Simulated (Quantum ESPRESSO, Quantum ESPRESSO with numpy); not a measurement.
## ZnH2 (invented, CdI2 type): Seebeck coefficient, 600 K against p-type doping, fitted and tested on a withheld row

System: ZnH2 (invented, CdI2 type), 1 Zn and 2 H in the cell, space group P-3m1. Cell as run: a = 2.739, b = 2.739, c = 4.262 Å, angles 90.0, 90.0, 120.0°, 3 atoms. From the study “ZnH2 (invented, CdI2 type): band edges, effective masses and transport”.

Method: DFT PBEsol, scalar-relativistic, plane waves, GBRV ultrasoft pseudopotentials (Quantum ESPRESSO 7.5). Settings shared by all rows: cutoff 45 Ry. Semilocal functionals usually give gaps that are too small, and light masses that are too light along with them. The structure was built on a prototype and is not known to exist; its stability against other structures was not tested.

Mean of the diagonal.

Computed values, one withheld:

| p-type doping (cm⁻³) | Seebeck coefficient, 600 K (μV/K) |
| --- | --- |
| 1.000e17 | 882.9 |
| 1.000e18 | 684.5 |
| 3.000e18 | 589.9 |
| 1.000e19 | 486.5 |
| 3.000e19 | 392.7 |
| 1.000e20 | ? |
| 3.000e20 | 205.2 |
| 1.000e21 | 125.9 |

Q: Choose a law, fit it, and give the withheld Seebeck coefficient, 600 K (p-type doping = 1.000e20 cm⁻³).

**Law.** For a non-degenerate semiconductor the Seebeck coefficient moves by (k/e) ln 10 = 198 μV/K for each decade of carriers, a straight line in log10 n. Only rows with |S| over 200 μV/K (a picked bound, near the onset of degeneracy) and past any maximum of |S| are used. In symbols, S = c0 + c1 log10 n, with Seebeck coefficient, 600 K in μV/K.

**Fit.** Least squares on 6 rows: the means are 18.7385 for log10 n and 540.283 for the value; the sums about the means are Sxx = 7.27229 and Sxy = -1420.71. So c1 = Sxy/Sxx = -195.36 and c0 = 540.283 − c1 × 18.7385 = 4201.04.

```
p-type doping (cm⁻³)  log10 n  computed     fit  computed − fit
            1.000e17       17     882.9  879.92            2.98
            1.000e18       18     684.5  684.56           -0.06
            3.000e18   18.477     589.9  591.37           -1.47
            1.000e19       19     486.5  489.20           -2.70
            3.000e19   19.477     392.7  396.01           -3.31
            3.000e20   20.477     205.2  200.65            4.55
```

The slope is -195 μV/K a decade, 98 % of the non-degenerate 198.

**Prediction.** At p-type doping = 1.000e20 cm⁻³, log10 n = 20, so the law predicts 293.84 μV/K. The computed value is 291.8 μV/K, 2.04 below the prediction (0.7 % of it). The row lies between fitted rows, so this is an interpolation. The miss is smaller than the rms residual of the fit, 2.89.

Wall times in the study that this comes from, which may hold more runs than are used here (Quantum ESPRESSO's pw.x, PBEsol, ZnH2, 3 atoms, cutoff 45 Ry), all on 4 MPI ranks of Intel Xeon Platinum 8375C at 2.90GHz (Ice Lake), shared host:

| run | k-mesh | dense mesh | runs | wall time |
| --- | --- | --- | --- | --- |
| SCF | 6×6×4 | – | 1 | 3.2 s |
| cell relaxation | 9×9×6 | – | 1 | 89 s |
| SCF | 9×9×6 | – | 1 | 5.7 s |
| states at fixed density | 18×18×10 | 18×18×10 | 1 | 11 s |
| bands at fixed density | – | – | 4 | 2.5 to 5.5 s each |

Each time is that of one step. Some steps read the files of earlier runs, which need not all be listed here.

[Launcher and loader lines and one remark on files are left out of these logs.]

[Logs are printed without paths, hosts, clocks, repeated set-up lines and the standing remarks that a program may print on its own settings, such as how far it seeks lower states.]

[Hosts, paths, dates, database ids (printed as entryN), source tags and the programs' standing remarks are cut or masked in the printed files.]
